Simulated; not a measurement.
# Ca on Pd(100): change of the work function, part 5 of 5

Aim: the work function of Pd(100) at several coverages of Ca (hollow site), and the dipole that each adsorbate carries.

Plane-wave DFT, RPBE, built-in PAW.

So far, work function, upper face (eV): step 2 (the clean slab) 4.92; step 3 (adsorbate added, coverage 0.25 ML) 1.95; step 4 (adsorbate added, coverage 0.5 ML) 2.72; step 6 (the slab at 0.25 ML, atoms frozen) 1.95; step 7 (the substrate of the 0.25 ML cell alone) 4.92.

## (10) Varying the input

This step: plane-wave DFT, RPBE, built-in PAW.

System of this step: Ca/Pd(100). The cell holds 18 atoms: 16 Pd and 2 Ca. Its edges and angles: a = 5.501 Å, b = 5.501 Å, c = 26.704 Å, α = 90.0°, β = 90.0°, γ = 90.0°. Vacuum lies along c.

A run with a changed input: it repeats the earlier run at 0.5 ML with scf.lower_state_search to light and basis.ecutrho_ratio to 4.

input.yaml reads:

```yaml
crystal:
  lattice:
    - [5.5012907576, 0.0, 0.0]
    - [0.0, 5.5012907576, 0.0]
    - [0.0, 0.0, 26.704303308]
  atoms:
    - { symbol: Pd, position: [0.25, 0.25, 0.3370243326] }
    - { symbol: Pd, position: [0.0, 0.0, 0.4098590356] }
    - { symbol: Pd, position: [0.25, 0.25, 0.486747568] }
    - { symbol: Pd, position: [0.0, 0.0, 0.5627982033] }
    - { symbol: Pd, position: [0.25, 0.75, 0.3370243326] }
    - { symbol: Pd, position: [0.0, 0.5, 0.4098590356] }
    - { symbol: Pd, position: [0.25, 0.75, 0.486747568] }
    - { symbol: Pd, position: [0.0, 0.5, 0.5627982033] }
    - { symbol: Pd, position: [0.75, 0.25, 0.3370243326] }
    - { symbol: Pd, position: [0.5, 0.0, 0.4098590356] }
    - { symbol: Pd, position: [0.75, 0.25, 0.486747568] }
    - { symbol: Pd, position: [0.5, 0.0, 0.5627982033] }
    - { symbol: Pd, position: [0.75, 0.75, 0.3370243326] }
    - { symbol: Pd, position: [0.5, 0.5, 0.4098590356] }
    - { symbol: Pd, position: [0.75, 0.75, 0.486747568] }
    - { symbol: Pd, position: [0.5, 0.5, 0.5627982033] }
    - { symbol: Ca, position: [0.25, 0.25, 0.6629756674] }
    - { symbol: Ca, position: [0.75, 0.75, 0.6629756674] }
kpoints:
  mp_grid: { grid: [6, 6, 1] }
hamiltonian:
  xc: rpbe
scf:
  occupations: { method: fermi_dirac, width: 0.1 }
  convergence: { dr2_threshold: 1.0e-08 }
  lower_state_search: light
efield:
  axis: 3
  dipole_correction: true
  ramp_position: 0.97
  ramp_width: 0.06
relax:
  f_tol: 0.02
  max_steps: 60
  constraints: [{ sites: [0, 1, 4, 5, 8, 9, 12, 13] }]
output:
  bader: true
  dos: { projected: true, e_range: [-8, 4] }
  write_potential: true
  write_density: true
  volumetric_format: npy
basis:
  ecutrho_ratio: 4
```

The run is started by

```sh
> dft run input.yaml --threads 4 --pin off --max-ram 12288MiB --backend cpu --events-out ev --progress --plain --runs-dir out
```

Numbers of over 12 decimals in the logs are rounded to 6 here.

Output:

```text
[...]
Crystal: 18 atoms, lattice volume = 808.184 Å³
Basis set: ecut = 420 eV, 15741 PW (Γ), exchange–correlation on 80×80×360 points (8 copies of the dense FFT grid, shifted against one another)
Bands: 185, of which v1, the nominal top of the filled ones, is band 154 counted from 1 (153 counted from 0)
Symmetry: 16 space group operations
[...]
k-points: 10 of 36
[...]
SCF iter   1: F=—  HF=-115329.578845 eV  |F-HF|=—  |Δ(HF+E_count)|=         —  Δρ=6.92e-3  dr2=4.16e0  ethr=1.77e-3  p=0.366 e·Å  D=8.19e-2 V/Å  ΔV_dip=-2.19 eV  dr2_dipole=1.31e0  V_vac-E_F(+/−)=2.64/4.83 eV  ⟨swp⟩=10.5  Hψ=8981  notcnv=0  defer=32
[...]
SCF iter  12: F=-115329.460391 eV  HF=-115329.460391 eV  |F-HF|=6.90e-9  |Δ(HF+E_count)|=   1.44e-7  Δρ=6.25e-7  dr2=9.63e-9  ethr=3.25e-12  p=0.295 e·Å  D=6.62e-2 V/Å  ΔV_dip=-1.77 eV  dr2_dipole=1.87e-11  V_vac-E_F(+/−)=3.14/4.90 eV  ⟨swp⟩=14.2  Hψ=13720  notcnv=0
SCF 1 converged in 12 iterations: F = -115329.460391 eV  dr2 = 9.63e-9
[...]
relax step   1: F+E_penalty+E_count = -115329.46039104 eV  Δ(F+E_penalty+E_count) = +0.000e0 eV  max|allowed force component| = 1.276e0 eV/Å  Δτ_max = 0.0000 Å  (12 SCF iters, accepted)
[...]
SCF iter  12: F=-115330.098501 eV  HF=-115330.098501 eV  |F-HF|=2.53e-9  |Δ(HF+E_count)|=   4.68e-8  Δρ=4.80e-7  dr2=5.86e-9  ethr=3.25e-12  p=0.316 e·Å  D=7.07e-2 V/Å  ΔV_dip=-1.89 eV  dr2_dipole=5.75e-13  V_vac-E_F(+/−)=3.01/4.90 eV  ⟨swp⟩=14.4  Hψ=12255  notcnv=0
SCF 2 converged in 12 iterations: F = -115330.098501 eV  dr2 = 5.86e-9
relax step   2: F+E_penalty+E_count = -115330.09850087 eV  Δ(F+E_penalty+E_count) = -6.381e-1 eV  max|allowed force component| = 1.025e0 eV/Å  Δτ_max = 0.1949 Å  (12 SCF iters, accepted)
SCF iter   1: F=—  HF=-115330.514740 eV  |F-HF|=—  |Δ(HF+E_count)|=         —  Δρ=4.59e-3  dr2=7.60e-1  ethr=2.31e-3  p=0.316 e·Å  D=7.07e-2 V/Å  ΔV_dip=-1.89 eV  dr2_dipole=1.78e-2  V_vac-E_F(+/−)=3.03/4.92 eV  ⟨swp⟩=6.7  Hψ=5727  notcnv=0  defer=73
[...]
SCF iter  12: F=-115330.451347 eV  HF=-115330.451347 eV  |F-HF|=1.48e-9  |Δ(HF+E_count)|=   4.64e-8  Δρ=4.53e-7  dr2=5.38e-9  ethr=3.25e-12  p=0.351 e·Å  D=7.85e-2 V/Å  ΔV_dip=-2.10 eV  dr2_dipole=1.66e-11  V_vac-E_F(+/−)=2.81/4.90 eV  ⟨swp⟩=14.8  Hψ=12203  notcnv=0
SCF 3 converged in 12 iterations: F = -115330.451347 eV  dr2 = 5.38e-9
relax step   3: F+E_penalty+E_count = -115330.45134712 eV  Δ(F+E_penalty+E_count) = -3.528e-1 eV  max|allowed force component| = 3.924e-1 eV/Å  Δτ_max = 0.1949 Å  (12 SCF iters, accepted)
[...]
relax step   4: F+E_penalty+E_count = -115330.49311890 eV  Δ(F+E_penalty+E_count) = -4.177e-2 eV  max|allowed force component| = 2.028e-1 eV/Å  Δτ_max = 0.1930 Å  (13 SCF iters, accepted)
[...]
relax step   5: F+E_penalty+E_count = -115330.50199922 eV  Δ(F+E_penalty+E_count) = -8.880e-3 eV  max|allowed force component| = 3.972e-2 eV/Å  Δτ_max = 0.0496 Å  (11 SCF iters, accepted)
SCF iter   1: F=—  HF=-115330.502599 eV  |F-HF|=—  |Δ(HF+E_count)|=         —  Δρ=2.44e-4  dr2=8.95e-4  ethr=2.94e-6  p=0.365 e·Å  D=8.18e-2 V/Å  ΔV_dip=-2.18 eV  dr2_dipole=2.91e-4  V_vac-E_F(+/−)=2.72/4.90 eV  ⟨swp⟩=2.2  Hψ=3244  notcnv=0  defer=74
[...]
SCF iter   9: F=-115330.502243 eV  HF=-115330.502243 eV  |F-HF|=9.20e-9  |Δ(HF+E_count)|=   2.48e-8  Δρ=4.49e-7  dr2=4.20e-9  ethr=3.25e-12  p=0.365 e·Å  D=8.17e-2 V/Å  ΔV_dip=-2.18 eV  dr2_dipole=2.34e-11  V_vac-E_F(+/−)=2.72/4.90 eV  ⟨swp⟩=11.1  Hψ=11109  notcnv=0
SCF 6 converged in 9 iterations: F = -115330.502243 eV  dr2 = 4.20e-9
relax step   6: F+E_penalty+E_count = -115330.50224265 eV  Δ(F+E_penalty+E_count) = -2.434e-4 eV  max|allowed force component| = 5.612e-3 eV/Å  Δτ_max = 0.0039 Å  (9 SCF iters, accepted)
[...]
SCF converged after 9 iterations
Free energy (F): -115330.502243 eV
[...]
Internal energy: -115329.606592 eV  (E = F + TS)
E sigma→0 (E₀):  -115330.054417 eV
Entropy (-TS):   -0.895651 eV (-49.758 meV/atom)
Fermi energy:    4.020902 eV
Dipole field:    D = 0.081728 V/Å  (p = 0.365022 e·Å, saw-weighted, corrected)
Work function:   Φ+ = 2.7177 eV   Φ− = 4.9002 eV
[...]
--- Forces (eV/Å), atoms counted from 1 ---
  atom   1  Pd     0.00000000     0.00000000    -0.40778578
  atom   2  Pd    -0.00000000    -0.00000000     0.41009119
  atom   3  Pd     0.00000000    -0.00000000    -0.00561157
  atom   4  Pd     0.00000000     0.00000000     0.00479487
  atom   5  Pd     0.00000000    -0.00000000    -0.41270939
  atom   6  Pd    -0.00000000     0.00000000     0.41009119
  atom   7  Pd     0.00000000    -0.00000000    -0.00174915
  atom   8  Pd    -0.00000000    -0.00000000     0.00479487
  atom   9  Pd    -0.00000000     0.00000000    -0.41270939
  atom  10  Pd    -0.00000000     0.00000000     0.41009119
  atom  11  Pd     0.00000000     0.00000000    -0.00174915
  atom  12  Pd    -0.00000000    -0.00000000     0.00479487
  atom  13  Pd     0.00000000    -0.00000000    -0.40778578
  atom  14  Pd    -0.00000000     0.00000000     0.41009119
  atom  15  Pd     0.00000000     0.00000000    -0.00561157
  atom  16  Pd    -0.00000000     0.00000000     0.00479487
  atom  17  Ca    -0.00000000     0.00000000    -0.00193102
  atom  18  Ca    -0.00000000     0.00000000    -0.00193102
  max |Σ_I F_I| component: 2.96e-5 eV/Å
--- Band table (eV; the first three rows and the last of 10) ---
  k-point 0: bands = [... 150 lower, 4.0495, 4.0495, 4.4260, 4.4897, 4.5232, 4.6628, 4.6981, 4.8637, ... 27 higher]
  k-point 1: bands = [... 150 lower, 3.9803, 4.0892, 4.1793, 4.2211, 4.2360, 4.2873, 4.4419, 4.7817, ... 27 higher]
  k-point 2: bands = [... 150 lower, 3.8271, 3.8401, 3.9405, 3.9638, 3.9959, 4.0975, 4.1561, 4.2981, ... 27 higher]
  k-point 9: bands = [... 150 lower, 3.2585, 3.2585, 3.9062, 3.9062, 3.9192, 3.9192, 4.1506, 4.1506, ... 27 higher]
--- Relaxed structure (6 steps of the walk, 6 accepted, 0 SCFs on fresh bases) ---
  F+E_penalty+E_count = -115330.50224265 eV   max|allowed force component| = 5.612e-3 eV/Å
  atoms:
    - { symbol: Pd, position: [0.25, 0.25, 0.3370243326] }
    - { symbol: Pd, position: [0.0, 0.0, 0.4098590356] }
    - { symbol: Pd, position: [0.25, 0.25, 0.486974] }
    - { symbol: Pd, position: [0, 0, 0.565482] }
    - { symbol: Pd, position: [0.25, 0.75, 0.3370243326] }
    - { symbol: Pd, position: [0.0, 0.5, 0.4098590356] }
    - { symbol: Pd, position: [0.25, 0.75, 0.487529] }
    - { symbol: Pd, position: [0, 0.5, 0.565482] }
    - { symbol: Pd, position: [0.75, 0.25, 0.3370243326] }
    - { symbol: Pd, position: [0.5, 0.0, 0.4098590356] }
    - { symbol: Pd, position: [0.75, 0.25, 0.487529] }
    - { symbol: Pd, position: [0.5, 0, 0.565482] }
    - { symbol: Pd, position: [0.75, 0.75, 0.3370243326] }
    - { symbol: Pd, position: [0.5, 0.5, 0.4098590356] }
    - { symbol: Pd, position: [0.75, 0.75, 0.486974] }
    - { symbol: Pd, position: [0.5, 0.5, 0.565482] }
    - { symbol: Ca, position: [0.25, 0.25, 0.642896] }
    - { symbol: Ca, position: [0.75, 0.75, 0.642896] }
--- Bader charges: 18 sites ---
  site symbol  charge [e]  shift [e]
     0     Pd     -0.0254     0.0000
     1     Pd      0.0259     0.0000
     2     Pd     -0.0107     0.0000
     3     Pd     -0.4969     0.0001
     4     Pd     -0.0224     0.0000
     5     Pd      0.0259     0.0000
     6     Pd     -0.0135     0.0000
     7     Pd     -0.4969     0.0001
     8     Pd     -0.0224     0.0000
     9     Pd      0.0259     0.0000
    10     Pd     -0.0135     0.0000
    11     Pd     -0.4969     0.0001
    12     Pd     -0.0254     0.0000
    13     Pd      0.0259     0.0000
    14     Pd     -0.0107     0.0000
    15     Pd     -0.4969     0.0001
    16     Ca      1.0140     0.0003
    17     Ca      1.0140     0.0003
  estimated error of the sums over rays = 4.0e-4 e
```

It took 5.5 min on 4 threads of Arm Neoverse V1, shared host; peak memory 3.6 GiB; 22 min of CPU time.

Step by step:

```
step  energy less that of the first step (eV)  largest force component (eV/Å)
   1                                   0.0000                          1.2756
   2                                  -0.6381                          1.0245
   3                                  -0.9910                          0.3924
   4                                  -1.0327                          0.2028
   5                                  -1.0416                          0.0397
   6                                  -1.0419                          0.0056
```

The run keeps the 16 symmetry operations that it works with, so distortions that break them were not tested.

The atoms that moved most (Å):

```
atom     dx     dy      dz  length
Ca18  0.000  0.000  -0.536   0.536
Ca17  0.000  0.000  -0.536   0.536
 Pd4  0.000  0.000   0.072   0.072
 Pd8  0.000  0.000   0.072   0.072
Pd16  0.000  0.000   0.072   0.072
Pd12  0.000  0.000   0.072   0.072
 Pd7  0.000  0.000   0.021   0.021
Pd11  0.000  0.000   0.021   0.021
```

The relaxed structure:

```xyz
18
Lattice="5.5013 0.0000 0.0000 0.0000 5.5013 0.0000 0.0000 0.0000 26.7043" Properties=species:S:1:pos:R:3
Pd    1.3753    1.3753    9.0000
Pd    0.0000    0.0000   10.9450
Pd    1.3753    1.3753   13.0043
Pd    0.0000    0.0000   15.1008
Pd    1.3753    4.1260    9.0000
Pd    0.0000    2.7506   10.9450
Pd    1.3753    4.1260   13.0191
Pd    0.0000    2.7506   15.1008
Pd    4.1260    1.3753    9.0000
Pd    2.7506    0.0000   10.9450
Pd    4.1260    1.3753   13.0191
Pd    2.7506    0.0000   15.1008
Pd    4.1260    4.1260    9.0000
Pd    2.7506    2.7506   10.9450
Pd    4.1260    4.1260   13.0043
Pd    2.7506    2.7506   15.1008
Ca    1.3753    1.3753   17.1681
Ca    4.1260    4.1260   17.1681
```

This step gave:

```
energy at zero smearing        : -115330.0544 eV
work function, upper face      : 2.718 eV
work function, lower face      : 4.900 eV
dipole along the normal        : 0.3650 e·Å
step between the vacuum levels : -2.183 eV
```

The density of states has structure finer than the step of the table below, so its rows give means over 0.5 eV, whole bins alone (the curve runs from -8 to 1.98 eV). Peaks (eV: height): -3.04: 59.0, -2.80: 70.5, -2.59: 73.6, -2.35: 62.3, -2.23: 61.1, -2.17: 61.5, -0.09: 64.9.

Density of states against energy, zero at the Fermi level; means over each step:

energy (eV), density of states (states/eV a cell) and a bar:
```
     -7.0        0.0 
     -6.5        0.0 
     -6.0        1.1 #
     -5.5        1.4 #
     -5.0        3.0 ##
     -4.5       21.4 ################
     -4.0       35.2 ##########################
     -3.5       30.5 #######################
     -3.0       30.9 #######################
     -2.5       40.2 ##############################
     -2.0       36.8 ###########################
     -1.5       39.7 ##############################
     -1.0       38.0 ############################
     -0.5       37.9 ############################
      0.0       29.4 ######################
      0.5        8.0 ######
      1.0        7.9 ######
      1.5        7.1 #####
```

Projected DOS per atom over height of the atomic layer and energy from the Fermi level. Layers: Pd4 Pd4 Pd4 Pd4 Ca2 from below.

Ten even steps from '_' (0.00 states/eV) to '@' (2.90 states/eV), each cell a mean:
```
__________
__________
__________
..__..____
**##**::..
%%##**++__
@@**%%**__
%%==##%%..
##==**@@..
@@@@##@@__
==++**##..
++++++%%__
++##**##__
==@@%%==__
..==--..__
__________
__________
__________
__________
__________
__________
__________
```
Columns: height of the atomic layer (Å) from 9 to 17.2; rows upwards: energy from the Fermi level (eV) from -7.96 to 1.95.

```
                      quantity  this run  earlier run  difference
work function, upper face (eV)     2.718        2.718           0
work function, lower face (eV)     4.900        4.900           0
 dipole along the normal (e·Å)    0.3650       0.3650           0
```

Nothing in the table moves by 0.01 in its unit (for the dipole 0.5 % and 5e-5 e·Å).

## (11) The same run with other settings: scf.algorithm = "density_mixing"

System of this step: Pd(100). The cell holds 4 atoms: 4 Pd. Its edges and angles: a = 2.751 Å, b = 2.751 Å, c = 23.835 Å, α = 90.0°, β = 90.0°, γ = 90.0°. Vacuum lies along c.

Another changed input: it repeats the earlier run at 0 ML with scf.algorithm to density_mixing.

input.yaml reads:

```yaml
crystal:
  lattice:
    - [2.7506453788, 0.0, 0.0]
    - [0.0, 2.7506453788, 0.0]
    - [0.0, 0.0, 23.835]
  atoms:
    - { symbol: Pd, position: [0.5, 0.5, 0.3775959723] }
    - { symbol: Pd, position: [0.0, 0.0, 0.4591986574] }
    - { symbol: Pd, position: [0.5, 0.5, 0.5408013426] }
    - { symbol: Pd, position: [0.0, 0.0, 0.6224040277] }
kpoints:
  mp_grid: { grid: [11, 11, 1] }
hamiltonian:
  xc: rpbe
scf:
  occupations: { method: fermi_dirac, width: 0.1 }
  convergence: { dr2_threshold: 1.0e-08 }
  algorithm: density_mixing
efield:
  axis: 3
  dipole_correction: true
  ramp_position: 0.97
  ramp_width: 0.06
relax:
  f_tol: 0.02
  max_steps: 60
  constraints: [{ sites: [0, 1] }]
output:
  write_potential: true
  write_density: true
  volumetric_format: npy
```

Output:

```text
[...]
Crystal: 4 atoms, lattice volume = 180.337 Å³
Basis set: ecut = 420 eV, 3579 PW (Γ), exchange–correlation on 40×40×320 points (8 copies of the dense FFT grid, shifted against one another)
Bands: 44, of which v1, the nominal top of the filled ones, is band 36 counted from 1 (35 counted from 0)
Symmetry: 8 space group operations
k-points: 21 of 121
[...]
SCF iter   1: F=—  HF=-27921.171126 eV  |F-HF|=—  |Δ(HF+E_count)|=         —  Δρ=8.77e-3  dr2=6.85e-1  ethr=1.77e-3  p=0.000 e·Å  D=1.08e-13 V/Å  ΔV_dip=-0.00 eV  dr2_dipole=4.52e-8  V_vac-E_F(+/−)=4.75/4.75 eV  ⟨swp⟩=8.3  Hψ=4124  notcnv=0  defer=7
[...]
SCF iter  10: F=-27921.141015 eV  HF=-27921.141015 eV  |F-HF|=8.63e-9  |Δ(HF+E_count)|=   1.90e-8  Δρ=6.49e-7  dr2=8.55e-10  ethr=1.39e-11  p=0.000 e·Å  D=2.05e-8 V/Å  ΔV_dip=-0.00 eV  dr2_dipole=3.18e-14  V_vac-E_F(+/−)=4.90/4.90 eV  ⟨swp⟩=9.0  Hψ=5787  notcnv=0
SCF 1 converged in 10 iterations: F = -27921.141015 eV  dr2 = 8.55e-10
[...]
relax step   1: F+E_penalty+E_count = -27921.14101475 eV  Δ(F+E_penalty+E_count) = +0.000e0 eV  max|allowed force component| = 4.342e-1 eV/Å  Δτ_max = 0.0000 Å  (10 SCF iters, accepted)
[...]
SCF iter  12: F=-27921.186214 eV  HF=-27921.186214 eV  |F-HF|=3.38e-10  |Δ(HF+E_count)|=   7.04e-9  Δρ=5.92e-7  dr2=1.75e-9  ethr=8.54e-12  p=-0.000 e·Å  D=-3.49e-4 V/Å  ΔV_dip=0.01 eV  dr2_dipole=9.12e-11  V_vac-E_F(+/−)=4.92/4.91 eV  ⟨swp⟩=8.3  Hψ=5379  notcnv=0
SCF 2 converged in 12 iterations: F = -27921.186214 eV  dr2 = 1.75e-9
relax step   2: F+E_penalty+E_count = -27921.18621353 eV  Δ(F+E_penalty+E_count) = -4.520e-2 eV  max|allowed force component| = 3.940e-2 eV/Å  Δτ_max = 0.1950 Å  (12 SCF iters, accepted)
SCF iter   1: F=—  HF=-27921.186266 eV  |F-HF|=—  |Δ(HF+E_count)|=         —  Δρ=3.06e-4  dr2=7.36e-4  ethr=1.69e-6  p=-0.000 e·Å  D=-3.49e-4 V/Å  ΔV_dip=0.01 eV  dr2_dipole=1.92e-4  V_vac-E_F(+/−)=4.92/4.91 eV  ⟨swp⟩=2.5  Hψ=1880  notcnv=0  defer=26
[...]
SCF iter   8: F=-27921.186311 eV  HF=-27921.186311 eV  |F-HF|=1.20e-9  |Δ(HF+E_count)|=   2.74e-8  Δρ=1.04e-6  dr2=3.64e-9  ethr=1.39e-11  p=-0.000 e·Å  D=-3.19e-4 V/Å  ΔV_dip=0.01 eV  dr2_dipole=4.01e-12  V_vac-E_F(+/−)=4.92/4.92 eV  ⟨swp⟩=7.9  Hψ=6038  notcnv=0
SCF 3 converged in 8 iterations: F = -27921.186311 eV  dr2 = 3.64e-9
relax step   3: F+E_penalty+E_count = -27921.18631147 eV  Δ(F+E_penalty+E_count) = -9.793e-5 eV  max|allowed force component| = 1.513e-4 eV/Å  Δτ_max = 0.0045 Å  (8 SCF iters, accepted)
[...]
SCF converged after 8 iterations
Free energy (F): -27921.186311 eV
[...]
Internal energy: -27920.928532 eV  (E = F + TS)
E sigma→0 (E₀):  -27921.057422 eV
Entropy (-TS):   -0.257780 eV (-64.445 meV/atom)
Fermi energy:    3.206653 eV
Dipole field:    D = -0.000316 V/Å  (p = -0.000315 e·Å, saw-weighted, corrected)
Work function:   Φ+ = 4.9231 eV   Φ− = 4.9155 eV
[...]
--- Forces (eV/Å), atoms counted from 1 ---
  atom   1  Pd    -0.00000000     0.00000000    -0.41173115
  atom   2  Pd    -0.00000000     0.00000000     0.41168548
  atom   3  Pd    -0.00000000     0.00000000    -0.00009545
  atom   4  Pd    -0.00000000     0.00000000     0.00015129
  max |Σ_I F_I| component: 1.02e-5 eV/Å
--- Band table (eV; the first three rows and the last of 21) ---
  k-point 0: bands = [... 32 lower, 2.6703, 2.7101, 2.7101, 3.0887, 3.2038, 3.2945, 3.2945, 4.3072, ... 4 higher]
  k-point 1: bands = [... 32 lower, 2.4053, 2.4543, 2.8778, 2.9625, 3.0683, 3.1197, 3.3303, 4.7369, ... 4 higher]
  k-point 2: bands = [... 32 lower, 2.1955, 2.2968, 2.7531, 2.7904, 3.1087, 3.3072, 3.4606, 5.5877, ... 4 higher]
  k-point 20: bands = [... 32 lower, 3.3990, 3.4882, 3.7084, 3.7867, 7.2935, 8.1507, 9.3093, 10.2484, ... 4 higher]
--- Relaxed structure (3 steps of the walk, 3 accepted, 0 SCFs on fresh bases) ---
  F+E_penalty+E_count = -27921.18631147 eV   max|allowed force component| = 1.513e-4 eV/Å
  atoms:
    - { symbol: Pd, position: [0.5, 0.5, 0.377596] }
    - { symbol: Pd, position: [0.0, 0.0, 0.459199] }
    - { symbol: Pd, position: [0.5, 0.5, 0.545343] }
    - { symbol: Pd, position: [0, 0.0, 0.630549] }
```

Elapsed: 14 s, on 4 threads; peak memory 0.5 GiB; 55 s of CPU time.

Step by step:

```
step  energy less that of the first step (eV)  largest force component (eV/Å)
   1                                   0.0000                          0.4342
   2                                  -0.0452                          0.0394
   3                                  -0.0453                          0.0002
```

The run keeps the 8 symmetry operations that it works with, so distortions that break them were not tested.

The atoms that moved most (Å):

```
atom     dx     dy     dz  length
 Pd4  0.000  0.000  0.194   0.194
 Pd3  0.000  0.000  0.108   0.108
```

The relaxed structure:

```cif
data_structure
_symmetry_space_group_name_H-M 'P 1'
_symmetry_Int_Tables_number 1
_cell_length_a 2.7506
_cell_length_b 2.7506
_cell_length_c 23.8350
_cell_angle_alpha 90.000
_cell_angle_beta 90.000
_cell_angle_gamma 90.000
_cell_volume 180.34
loop_
_atom_site_label
_atom_site_type_symbol
_atom_site_fract_x
_atom_site_fract_y
_atom_site_fract_z
_atom_site_occupancy
Pd1 Pd 0.50000 0.50000 0.37760 1
Pd2 Pd 0.00000 0.00000 0.45920 1
Pd3 Pd 0.50000 0.50000 0.54534 1
Pd4 Pd 0.00000 0.00000 0.63055 1
```

Numbers from this step:

```yaml
energy_at_zero_smearing: -27921.0574 eV
work_function_upper_face: 4.923 eV
dipole_along_the_normal: -3.15e-4 e·Å
```

```
                      quantity  this run  earlier run  difference
work function, upper face (eV)     4.923        4.923           0
 dipole along the normal (e·Å)  -3.15e-4     -3.15e-4           0
```

Nothing in the table moves by 0.01 in its unit (for the dipole 0.5 % and 5e-5 e·Å).

## (12) Results

```yaml
work_function_of_the_clean_face: 4.92 eV
work_function_at_0p25_ml: 1.95 eV
work_function_at_0p5_ml: 2.72 eV
dipole_per_adsorbate_at_0p25_ml_positive_end_outwards: 2.38 D
step_of_the_potential_from_the_moved_charge_at_0p25_ml_upper_less_lower_side_atoms_held: -2.98 eV
```

Ca lowers the work function of Pd(100) at the lowest coverage, by 2.98 eV: the adsorbate layer has its positive end outwards. The slab has 4 layers, at the tabulated experimental lattice constant, one starting site was run, and quantum-size effects of a slab this thin can reach one or two tenths of an eV.

[Logs are printed without paths, hosts, clocks, repeated set-up lines and the standing remarks that a program may print on its own settings, such as how far it seeks lower states.]

[Hosts, paths, dates, database ids (printed as entryN), source tags and the programs' standing remarks are cut or masked in the printed files.]

[Maps of the electrostatic potential energy from the program leave out the sawtooth potential of an applied field or a dipole correction, so their vacuum need not be flat; planar profiles and work functions include it.]

[The density of states shown here was stored with 400 of the rows of the run's finer table, so its peaks can read low, often by over a quarter, or be missed, and its means over a window can be off by a tenth or more.]
